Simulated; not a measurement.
# Ge wire along [110], 8 atoms a period, H-terminated: bands under strain

Aim: is the Ge wire along [110], 8 atoms a period, H-terminated a metal or a semiconductor?

Calculated with an electronic-structure code; DFT PBE, plane waves, PAW; relaxation of a wire's period, in the first sound run; inputs show where later runs differ.

### 1. The starting structure

The cell holds 16 atoms: 8 H and 8 Ge. Its edges and angles: a = 15.801 Å, b = 13.420 Å, c = 4.073 Å, α = 90.0°, β = 90.0°, γ = 90.0°. Vacuum lies along a and b. The structure's axis is c.

As a file:

```cif
data_structure
_symmetry_space_group_name_H-M 'P 1'
_symmetry_Int_Tables_number 1
_cell_length_a 15.8010
_cell_length_b 13.4200
_cell_length_c 4.0729
_cell_angle_alpha 90.000
_cell_angle_beta 90.000
_cell_angle_gamma 90.000
_cell_volume 863.66
loop_
_atom_site_label
_atom_site_type_symbol
_atom_site_fract_x
_atom_site_fract_y
_atom_site_fract_z
_atom_site_occupancy
H1 H 0.21518 0.40510 0.00000 1
Ge2 Ge 0.27218 0.50002 0.00000 1
Ge3 Ge 0.54558 0.34827 0.00000 1
H4 H 0.60258 0.25335 0.00000 1
Ge5 Ge 0.63671 0.50002 0.00000 1
Ge6 Ge 0.36331 0.50002 0.50000 1
H7 H 0.39744 0.25335 0.50000 1
H8 H 0.39744 0.74668 0.50000 1
Ge9 Ge 0.45444 0.34827 0.50000 1
Ge10 Ge 0.45444 0.65176 0.50000 1
Ge11 Ge 0.72784 0.50002 0.50000 1
H12 H 0.78484 0.40510 0.50000 1
H13 H 0.78484 0.59493 0.50000 1
H14 H 0.21518 0.59493 0.00000 1
Ge15 Ge 0.54558 0.65176 0.00000 1
H16 H 0.60258 0.74668 0.00000 1
```

### 2. The relaxed wire

Band widths follow the bond lengths, so the wire is relaxed first. The atoms and the third cell vector are free; the box across stays fixed as vacuum. A Fermi-Dirac smearing is set since the result may be a metal. The pressure printed is a third of the stress's trace over the whole box, vacuum included; only the stress along the axis is relaxed.

input.yaml

```yaml
crystal:
  lattice:
    - [15.801, 0.0, 0.0]
    - [0.0, 13.42, 0.0]
    - [0.0, 0.0, 4.0729350596]
  atoms:
    - { symbol: H, position: [0.215176255, 0.405101902, 0.0] }
    - { symbol: Ge, position: [0.272176851, 0.500015067, 0.0] }
    - { symbol: Ge, position: [0.545577269, 0.348266369, 0.0] }
    - { symbol: H, position: [0.602577865, 0.253353204, 0.0] }
    - { symbol: Ge, position: [0.636710741, 0.500015067, 0.0] }
    - { symbol: Ge, position: [0.363310323, 0.500015067, 0.5] }
    - { symbol: H, position: [0.3974432, 0.253353204, 0.5] }
    - { symbol: H, position: [0.3974432, 0.746676929, 0.5] }
    - { symbol: Ge, position: [0.454443796, 0.348266369, 0.5] }
    - { symbol: Ge, position: [0.454443796, 0.651763765, 0.5] }
    - { symbol: Ge, position: [0.727844214, 0.500015067, 0.5] }
    - { symbol: H, position: [0.78484481, 0.405101902, 0.5] }
    - { symbol: H, position: [0.78484481, 0.594928231, 0.5] }
    - { symbol: H, position: [0.215176255, 0.594928231, 0.0] }
    - { symbol: Ge, position: [0.545577269, 0.651763765, 0.0] }
    - { symbol: H, position: [0.602577865, 0.746676929, 0.0] }
kpoints:
  mp_grid: { grid: [1, 1, 20] }
scf:
  occupations: { method: fermi_dirac, width: 0.05 }
hamiltonian:
  xc: pbe
relax:
  cell: { fix: [a, b, alpha, beta, gamma] }
  max_steps: 45
  f_tol: 0.03
```

Command:

```sh
$ dft run input.yaml --threads 4 --pin off --max-ram 16384MiB --backend cpu --events-out ev --progress --plain --runs-dir out
```

Numbers of over 12 decimals in the logs are rounded to 6 here.

The log of the run:

```text
Engine: dft, x86_64-unknown-linux-gnu
Pseudopotentials: kind: paw
Pseudopotential: H, paw, valence charge 1, recommended cutoff 420 eV (normal), H.paw
Pseudopotential: Ge, paw, valence charge 14, recommended cutoff 420 eV (normal), Ge.paw
Functional definition: PBE
  parameter kappa = 0.804
  parameter beta = 0.066725
  exchange = pbe_x(kappa = kappa, mu = beta*pi^2/3)
  correlation = pbe_c(beta = beta)
Crystal: 16 atoms, lattice volume = 863.664 Å³
Basis set: ecut = 420 eV, 16929 PW (Γ), exchange–correlation on 216×180×60 points (8 copies of the dense FFT grid, shifted against one another)
Bands: 76, of which v1, the nominal top of the filled ones, is band 60 counted from 1 (59 counted from 0)
Symmetry: 8 space group operations
Space group: Pmma (ITA 51), of the structure as read, at distance tolerance 9.5e-5 Å
k-points: 11 of 20
Non-local potential: H, projectors of the file, l = 0: 2, l = 1: 1
Non-local potential: Ge, projectors of the file, l = 0: 2, l = 1: 2, l = 2: 3, l = 3: 1
PAW form: soft (Blöchl's): semilocal exchange-correlation on the pseudo side does not see the compensation charge
PAW one-centre angular grid: H, 110 points (default); XC on 64 Gauss nodes
PAW one-centre angular grid: Ge, 590 points (default); XC on 64 Gauss nodes
Initial density: superposition of atomic densities (neutral atoms: chi_scale 0, normalization atom), corrected by the library's trained network
Initial wavefunctions: pseudopotential atomic-orbital guess
Functional: x = pbe(κ = 0.804, μ = 0.219515), c = pbe(β = 0.066725)
SCF iter   1: F=—  HF=-34485.024621 eV  |F-HF|=—  |Δ(HF+E_count)|=         —  Δρ=1.17e-3  dr2=2.69e-2  ethr=1.77e-3  ⟨swp⟩=7.1  Hψ=3462  notcnv=0  defer=8
preconditioner: auto → Resta (q_TF=auto, 1.963 Å⁻¹)  ε∞=1.8  [insulator: Δε(μ)=1.857 eV  Ē_g=8.914 eV  σ=0.050 eV  W_gap=1.00  n_scr=110 (ndim 8)  ℏωp=8.0 eV  f_vac=0.671  D(μ)=0.00/eV (n_scr^D=0)  ε∞_Penn≈1.8  vacuum switching on, ρ_ref=5.8e-3 e/Å³]
SCF iter   2: F=—  HF=-34485.022642 eV  |F-HF|=—  |Δ(HF+E_count)|=   1.98e-3  Δρ=6.15e-4  dr2=5.49e-3  ethr=2.24e-5  ⟨swp⟩=2.1  Hψ=1680  notcnv=0  defer=100
SCF iter   3: F=—  HF=-34485.025314 eV  |F-HF|=—  |Δ(HF+E_count)|=   2.67e-3  Δρ=2.35e-4  dr2=1.19e-3  ethr=4.57e-6  ⟨swp⟩=2.0  Hψ=1416  notcnv=0  defer=100
SCF iter   4: F=—  HF=-34485.026872 eV  |F-HF|=—  |Δ(HF+E_count)|=   1.56e-3  Δρ=8.04e-5  dr2=7.17e-5  ethr=9.88e-7  ⟨swp⟩=2.0  Hψ=982  notcnv=0  defer=100
SCF iter   5: F=—  HF=-34485.027200 eV  |F-HF|=—  |Δ(HF+E_count)|=   3.28e-4  Δρ=3.54e-5  dr2=3.38e-5  ethr=5.97e-8  ⟨swp⟩=2.0  Hψ=1425  notcnv=0  defer=100
SCF iter   6: F=—  HF=-34485.027191 eV  |F-HF|=—  |Δ(HF+E_count)|=   8.75e-6  Δρ=1.07e-5  dr2=1.12e-6  ethr=2.81e-8  ⟨swp⟩=2.0  Hψ=1359  notcnv=0  defer=100
SCF iter   7: F=-34485.027196 eV  HF=-34485.027196 eV  |F-HF|=8.05e-8  |Δ(HF+E_count)|=   4.46e-6  Δρ=2.58e-6  dr2=6.28e-8  ethr=8.33e-11  ⟨swp⟩=3.0  Hψ=3155  notcnv=0
SCF 1 converged in 7 iterations: F = -34485.027196 eV  dr2 = 6.28e-8
  greatest PAW one-centre occupation: 0.998 electrons in one spin orbital (limit 2), on the Ge atom at site 10 (counted from 0), in its partial waves of l = 2
relax step   1: F+E_penalty+E_count = -34485.02719581 eV  Δ(F+E_penalty+E_count) = +0.000e0 eV  max|allowed force component| = 2.591e-1 eV/Å  Δτ_max = 0.0000 Å  P = -0.520 GPa  Ω = 863.664 Å³  fix = [a, b, alpha, beta, gamma]  reactions: a -0.554, b -0.609 GPa  (7 SCF iters, dr2 threshold 1.00e-7 eV, accepted)
Crystal: 16 atoms, lattice volume = 868.736 Å³
Basis set: ecut = 420 eV, 17005 PW (Γ), exchange–correlation on 216×180×60 points (8 copies of the dense FFT grid, shifted against one another)
Initial density: handed on by an earlier stage of this run
Initial wavefunctions: those handed on with the density
iter 1 solved again at ethr=1.26e-4 eV; its pass at ethr=3.10e-3 eV (dr2=1.52e-1 eV) is discarded
SCF iter   1: F=—  HF=-34485.095812 eV  |F-HF|=—  |Δ(HF+E_count)|=         —  Δρ=5.69e-3  dr2=1.64e-1  ethr=1.26e-4  ⟨swp⟩=2.9  Hψ=3360  notcnv=0
preconditioner: auto → Resta (q_TF=auto, 1.962 Å⁻¹)  ε∞=1.4  [insulator: Δε(μ)=1.987 eV  Ē_g=21.804 eV  σ=0.050 eV  W_gap=1.00  n_scr=110 (ndim 8)  ℏωp=13.8 eV  f_vac=0.678  D(μ)=0.00/eV (n_scr^D=0)  ε∞_Penn≈1.4  vacuum switching on, ρ_ref=3.4e-2 e/Å³]
SCF iter   2: F=—  HF=-34485.075114 eV  |F-HF|=—  |Δ(HF+E_count)|=   2.07e-2  Δρ=2.49e-3  dr2=3.37e-2  ethr=1.26e-4  ⟨swp⟩=3.5  Hψ=1283  notcnv=0
SCF iter   3: F=—  HF=-34485.074720 eV  |F-HF|=—  |Δ(HF+E_count)|=   3.94e-4  Δρ=1.16e-3  dr2=1.81e-2  ethr=2.81e-5  ⟨swp⟩=3.0  Hψ=1301  notcnv=0
SCF iter   4: F=—  HF=-34485.071678 eV  |F-HF|=—  |Δ(HF+E_count)|=   3.04e-3  Δρ=1.65e-4  dr2=2.81e-4  ethr=1.51e-5  ⟨swp⟩=2.0  Hψ=1056  notcnv=0
SCF iter   5: F=—  HF=-34485.071856 eV  |F-HF|=—  |Δ(HF+E_count)|=   1.79e-4  Δρ=5.60e-5  dr2=5.47e-5  ethr=2.34e-7  ⟨swp⟩=2.0  Hψ=1494  notcnv=0  defer=1
SCF iter   6: F=—  HF=-34485.071850 eV  |F-HF|=—  |Δ(HF+E_count)|=   5.98e-6  Δρ=1.87e-5  dr2=2.24e-6  ethr=4.56e-8  ⟨swp⟩=3.0  Hψ=1397  notcnv=0  defer=1
SCF iter   7: F=-34485.071851 eV  HF=-34485.071851 eV  |F-HF|=8.17e-8  |Δ(HF+E_count)|=   1.29e-6  Δρ=6.55e-6  dr2=3.55e-7  ethr=1.33e-9  ⟨swp⟩=4.1  Hψ=2459  notcnv=0
SCF 2 converged in 7 iterations: F = -34485.071851 eV  dr2 = 3.55e-7
relax step   2: F+E_penalty+E_count = -34485.07185132 eV  Δ(F+E_penalty+E_count) = -4.466e-2 eV  max|allowed force component| = 2.237e-1 eV/Å  Δτ_max = 0.0976 Å  P = +0.052 GPa  Ω = 868.736 Å³  energy of the carried Pulay correction = -7.344e-4 eV  fix = [a, b, alpha, beta, gamma]  reactions: a +0.098, b +0.183 GPa  (7 SCF iters, dr2 threshold 1.60e-6 eV, accepted)
Crystal: 16 atoms, lattice volume = 863.044 Å³
Basis set: ecut = 420 eV, 16905 PW (Γ), exchange–correlation on 216×180×60 points (8 copies of the dense FFT grid, shifted against one another)
iter 1 solved again at ethr=1.93e-5 eV; its pass at ethr=3.10e-3 eV (dr2=2.32e-2 eV) is discarded
SCF iter   1: F=—  HF=-34485.100220 eV  |F-HF|=—  |Δ(HF+E_count)|=         —  Δρ=2.13e-3  dr2=2.36e-2  ethr=1.93e-5  ⟨swp⟩=2.4  Hψ=3759  notcnv=0
preconditioner: auto → Resta (q_TF=auto, 1.964 Å⁻¹)  ε∞=1.4  [insulator: Δε(μ)=1.992 eV  Ē_g=21.724 eV  σ=0.050 eV  W_gap=1.00  n_scr=110 (ndim 8)  ℏωp=13.8 eV  f_vac=0.671  D(μ)=0.00/eV (n_scr^D=0)  ε∞_Penn≈1.4  vacuum switching on, ρ_ref=3.4e-2 e/Å³]
SCF iter   2: F=—  HF=-34485.096438 eV  |F-HF|=—  |Δ(HF+E_count)|=   3.78e-3  Δρ=9.15e-4  dr2=4.80e-3  ethr=1.93e-5  ⟨swp⟩=2.0  Hψ=994  notcnv=0
SCF iter   3: F=—  HF=-34485.096193 eV  |F-HF|=—  |Δ(HF+E_count)|=   2.45e-4  Δρ=4.38e-4  dr2=2.46e-3  ethr=4.00e-6  ⟨swp⟩=2.1  Hψ=1009  notcnv=0
SCF iter   4: F=—  HF=-34485.095761 eV  |F-HF|=—  |Δ(HF+E_count)|=   4.32e-4  Δρ=7.18e-5  dr2=4.34e-5  ethr=2.05e-6  ⟨swp⟩=2.0  Hψ=954  notcnv=0
SCF iter   5: F=—  HF=-34485.095889 eV  |F-HF|=—  |Δ(HF+E_count)|=   1.28e-4  Δρ=2.22e-5  dr2=9.15e-6  ethr=3.62e-8  ⟨swp⟩=2.1  Hψ=1497  notcnv=0
SCF iter   6: F=-34485.095887 eV  HF=-34485.095887 eV  |F-HF|=7.94e-8  |Δ(HF+E_count)|=   1.94e-6  Δρ=7.73e-6  dr2=3.34e-7  ethr=1.33e-9  ⟨swp⟩=2.9  Hψ=3264  notcnv=0
SCF 3 converged in 6 iterations: F = -34485.095887 eV  dr2 = 3.34e-7
relax step   3: F+E_penalty+E_count = -34485.09588739 eV  Δ(F+E_penalty+E_count) = -2.404e-2 eV  max|allowed force component| = 2.611e-2 eV/Å  Δτ_max = 0.0433 Å  P = -0.047 GPa  Ω = 863.044 Å³  energy of the carried Pulay correction = +9.004e-5 eV  fix = [a, b, alpha, beta, gamma]  reactions: a -0.017, b -0.042 GPa  (6 SCF iters, dr2 threshold 1.60e-6 eV, accepted)
[...]
relax step   4: F+E_penalty+E_count = -34485.09706929 eV  Δ(F+E_penalty+E_count) = -1.182e-3 eV  max|allowed force component| = 3.341e-3 eV/Å  Δτ_max = 0.0058 Å  P = -0.001 GPa  Ω = 860.758 Å³  energy of the carried Pulay correction = +4.227e-4 eV  fix = [a, b, alpha, beta, gamma]  reactions: a -0.001, b +0.004 GPa  (6 SCF iters, dr2 threshold 1.66e-8 eV, accepted)
Initial wavefunctions: pseudopotential atomic-orbital guess (no wavefunctions were taken with the density)
iter 1 solved again at ethr=4.34e-7 eV; its pass at ethr=3.10e-3 eV (dr2=5.21e-4 eV) is discarded
SCF iter   1: F=—  HF=-34485.096484 eV  |F-HF|=—  |Δ(HF+E_count)|=         —  Δρ=5.27e-6  dr2=5.02e-8  ethr=4.34e-7  ⟨swp⟩=3.3  Hψ=5480  notcnv=0
eigensolver tolerance schedule: the retry pair's looser diagonalisation over-reported the residual by 10378.86 of it (diagonalisation noise at an unbounded share of the residual, at the tolerance the schedule requests for it); recorded, not acted on — ethr = c·dr2/N_el stays at c = 1.0e-1
preconditioner: auto → Resta (q_TF=auto, 1.965 Å⁻¹)  ε∞=1.4  [insulator: Δε(μ)=1.999 eV  Ē_g=21.734 eV  σ=0.050 eV  W_gap=1.00  n_scr=110 (ndim 8)  ℏωp=13.9 eV  f_vac=0.672  D(μ)=0.00/eV (n_scr^D=0)  ε∞_Penn≈1.4  vacuum switching on, ρ_ref=3.4e-2 e/Å³]
SCF iter   2: F=—  HF=-34485.096617 eV  |F-HF|=—  |Δ(HF+E_count)|=   1.32e-4  Δρ=2.49e-6  dr2=9.42e-9  ethr=4.18e-11  ⟨swp⟩=3.1  Hψ=2072  notcnv=0
SCF iter   3: F=—  HF=-34485.096617 eV  |F-HF|=—  |Δ(HF+E_count)|=   2.47e-8  Δρ=1.26e-6  dr2=2.72e-9  ethr=7.85e-12  ⟨swp⟩=2.0  Hψ=1496  notcnv=0
SCF iter   4: F=—  HF=-34485.096617 eV  |F-HF|=—  |Δ(HF+E_count)|=   8.70e-9  Δρ=5.19e-7  dr2=4.82e-10  ethr=2.27e-12  ⟨swp⟩=2.0  Hψ=1046  notcnv=0
SCF iter   5: F=—  HF=-34485.096617 eV  |F-HF|=—  |Δ(HF+E_count)|=   1.56e-9  Δρ=1.45e-7  dr2=2.18e-10  ethr=1.00e-12  ⟨swp⟩=4.2  Hψ=2422  notcnv=0
SCF iter   6: F=-34485.096617 eV  HF=-34485.096617 eV  |F-HF|=6.55e-11  |Δ(HF+E_count)|=  6.55e-11  Δρ=7.34e-8  dr2=2.52e-11  ethr=1.00e-12  ⟨swp⟩=4.0  Hψ=2362  notcnv=0
SCF 5 converged in 6 iterations: F = -34485.096617 eV  dr2 = 2.52e-11
relax step   5: F+E_penalty+E_count = -34485.09661677 eV  Δ(F+E_penalty+E_count) = +4.525e-4 eV  max|allowed force component| = 3.389e-3 eV/Å  Δτ_max = 0.0000 Å  P = -0.001 GPa  Ω = 860.758 Å³  fix = [a, b, alpha, beta, gamma]  reactions: a -0.000, b +0.003 GPa  stress off target by 4.19e-3 GPa on what of the cell is left free  SCF on the basis re-selected at this cell (its energy is not comparable with the rows above)  (6 SCF iters)
basis re-selected at this cell: Δ(F+E_penalty+E_count) = +4.525e-4 eV, ΔP = -0.000 GPa vs the last step (what re-selecting the basis moved, of the pressure what is left beyond the Pulay correction that the steps carried, after the strain that the cell walked since its last selection, with what the two solves' SCF thresholds leave and, on support functions, any second-order correction that the steps lacked; it is no m [...]
SCF converged after 6 iterations
Free energy (F): -34485.096617 eV
Harris-Foulkes:  -34485.096617 eV  (|F-HF|=6.55e-11)
Internal energy: -34485.096617 eV  (E = F + TS)
E sigma→0 (E₀):  -34485.096617 eV
Fermi energy:    -1.137174 eV
--- Per-component energies (eV) ---
  E_band       = -2349.810055
  E_kinetic    = 992.418184
  E_local      = -60911.284001  (includes V_loc(G=0)·N_el)
  E_nonlocal   = 3366.905118
  E_hartree    = 28663.127538
  E_xc         = -670.900470
  E_vxc        = -602.204056  (∫ρ·V_xc dr)
  E_paw        = -16170.361166  (= ΣΔE_a)
  E_vpaw       = -2521.892831  (= ΣTr[D̂ρ^β])
  E_aug_tail   = -0.007779  (compensation charges beyond the density's cutoff)
  E_ewald      = 10245.005959
  E_smearing   = -0.000000  (= −TS)
  E_closure    = 0.000000  (closes the sum)
  Σ components = -34485.096617   (vs F -34485.096617, Δ=0.00e0)
--- Forces (eV/Å), atoms counted from 1 ---
  atom   1  H     -0.00155640    -0.00001629    -0.00000000
  atom   2  Ge     0.00338948     0.00000000     0.00000000
  atom   3  Ge    -0.00018009     0.00018178    -0.00000000
  atom   4  H     -0.00044954    -0.00025075    -0.00000000
  atom   5  Ge    -0.00091808    -0.00000000    -0.00000000
  atom   6  Ge     0.00091808     0.00000000     0.00000000
  atom   7  H      0.00044954    -0.00025075     0.00000000
  atom   8  H      0.00044954     0.00025075     0.00000000
  atom   9  Ge     0.00018009     0.00018178     0.00000000
  atom  10  Ge     0.00018009    -0.00018178     0.00000000
  atom  11  Ge    -0.00338948    -0.00000000    -0.00000000
  atom  12  H      0.00155640    -0.00001629     0.00000000
  atom  13  H      0.00155640     0.00001629     0.00000000
  atom  14  H     -0.00155640     0.00001629    -0.00000000
  atom  15  Ge    -0.00018009    -0.00018178    -0.00000000
  atom  16  H     -0.00044954     0.00025075    -0.00000000
  max |Σ_I F_I| component: 2.17e-19 eV/Å
--- Stress (GPa, compression-positive) ---
       -0.000356       0.000000      -0.000000
        0.000000       0.003012       0.000000
       -0.000000       0.000000      -0.004190
  P = ⅓ Tr σ = -0.0005 GPa (-0.005 kbar)
--- Relaxed structure (4 steps of the walk, 4 accepted, 1 SCFs on fresh bases) ---
  F+E_penalty+E_count = -34485.09661677 eV   max|allowed force component| = 3.389e-3 eV/Å   (the final SCF, on the basis selected at the relaxed cell)
  cell:  # Å, volume = 860.7580 Å³
    - [15.801, 0, 0]
    - [0, 13.42, 0]
    - [0, 0, 4.059233]
  atoms:
    - { symbol: H, position: [0.217872, 0.407012, 0.0] }
    - { symbol: Ge, position: [0.275915, 0.50001506675, 0.0] }
    - { symbol: Ge, position: [0.544142, 0.352100, 0.0] }
    - { symbol: H, position: [0.600892, 0.257402, 0] }
    - { symbol: Ge, position: [0.636067, 0.50001506675, 0] }
    - { symbol: Ge, position: [0.363954, 0.50001506675, 0.5] }
    - { symbol: H, position: [0.399129, 0.257402, 0.5] }
    - { symbol: H, position: [0.399129, 0.742628, 0.5] }
    - { symbol: Ge, position: [0.455879, 0.352100, 0.5] }
    - { symbol: Ge, position: [0.455879, 0.647930, 0.5] }
    - { symbol: Ge, position: [0.724106, 0.50001506675, 0.5] }
    - { symbol: H, position: [0.782149, 0.407012, 0.5] }
    - { symbol: H, position: [0.782149, 0.593018, 0.5] }
    - { symbol: H, position: [0.217872, 0.593018, 0.0] }
    - { symbol: Ge, position: [0.544142, 0.647930, 0] }
    - { symbol: H, position: [0.600892, 0.742628, 0] }
```

Run time: 38 s. Hardware: 4 threads of AMD EPYC 7R13 (Zen 3), shared host; peak memory 2 GiB; 2.4 min of CPU time.

Step by step:

```
step  energy less that of the first step (eV)  largest force component (eV/Å)  pressure (GPa)  volume (Å³)
   1                                   0.0000                          0.2591           -0.52       863.66
   2                                  -0.0447                          0.2237            0.05       868.74
   3                                  -0.0687                          0.0261           -0.05       863.04
   4                                  -0.0699                          0.0033            0.00       860.76
  5*                                  -0.0694                          0.0034            0.00       860.76
```

Relaxation steps marked * repeat the geometry before them on a plane-wave basis chosen anew for their cell, so energy and pressure can jump there.

Forces are held to the 8 operations that the run works with; a distortion that breaks them can't arise in this run.

```
cell as run  before  after  change
      c (Å)   4.073  4.059  -0.3 %
```

The atoms that moved most (Å, along periodic axes as changes of fractional coordinates times the final cell, across vacuum about the mean position):

```
atom      dx      dy     dz  length
  H4  -0.027   0.054  0.000   0.061
  H7   0.027   0.054  0.000   0.061
 H16  -0.027  -0.054  0.000   0.061
  H8   0.027  -0.054  0.000   0.061
Ge11  -0.059   0.000  0.000   0.059
 Ge2   0.059   0.000  0.000   0.059
Ge15  -0.023  -0.051  0.000   0.056
Ge10   0.023  -0.051  0.000   0.056
```

Numbers from this step:

* cell length along the wire: 4.059 Å

The cell's length comes to 4.059 Å with spin left out.

(Continued in part 2 of 3.)

[Logs are printed without paths, hosts, clocks, repeated set-up lines and the standing remarks that a program may print on its own settings, such as how far it seeks lower states.]

[Hosts, paths, dates, database ids (printed as entryN), source tags and the programs' standing remarks are cut or masked in the printed files.]
